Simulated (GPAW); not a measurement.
Records of electronic-structure calculations.

```
! title: STM contrast on 1T-BiSeBr monolayer
! method: GPAW, PAW setups; slab in vacuum (and 1 further level or step)
! program: GPAW 26.7.0
! settings of one run: mode pw, cutoff 400 eV, PBE, k mesh (9, 9), fermi-dirac smearing, smearing width 0.05 eV, nbands 160, dipole on, probe 6.8 Å, height 3.5 Å, vac 9 Å, STM (-2, -1, 1.5) V
! cost: 3 runs, 8.8 min in all on 1 thread of Arm Neoverse V2, shared host (the runs of this entry)
! notes: The levels nearest the Fermi level on the mesh lie 1.56 eV apart, so the slab is gapped there: the smearing puts the Fermi level inside the gap, and from either face the ionisation energy is the work function plus 0.83 eV. Both are Kohn-Sham levels on the mesh, and semilocal gaps are too small, so the affinity tends to come out too large and the ionisation energy too small. The images are of Tersoff-Hamann type: an s-wave tip, no tip-sample forces, heights closer than in a microscope. The relaxation of atoms and cell ran in a fully periodic cell without the dipole layer, so the atoms of this polar layer felt a small spurious field. The layer’s cell and atoms come from the relaxation; spin-orbit coupling and temperature are left out.
! work function, upper and lower face (Fermi level placed in the gap by the smearing): 5.373 and 5.744 eV
! ionisation energy from the upper face (highest filled level on the mesh): 6.21 eV
! electron affinity from the upper face (lowest empty Kohn-Sham level on the mesh): 4.65 eV
! dipole along the normal: 0.0312 e Å
! corrugation at -2 V: 0.507 Å
! corrugation at -1 V: 0.472 Å
! corrugation at 1.5 V: 0.109 Å
CELL_PARAMETERS angstrom
4.18339 0.00000 0.00000
-2.09169 3.62292 0.00000
0.00000 0.00000 21.46640
ATOMIC_POSITIONS crystal
Br 0.66667 0.33333 0.41926
Bi 0.00000 0.00000 0.50854
Se 0.33333 0.66667 0.58074
```

[Logs are printed without paths, hosts, clocks, repeated set-up lines and the standing remarks that a program may print on its own settings, such as how far it seeks lower states.]

[Hosts, paths, dates, database ids (printed as entryN), source tags and the programs' standing remarks are cut or masked in the printed files.]
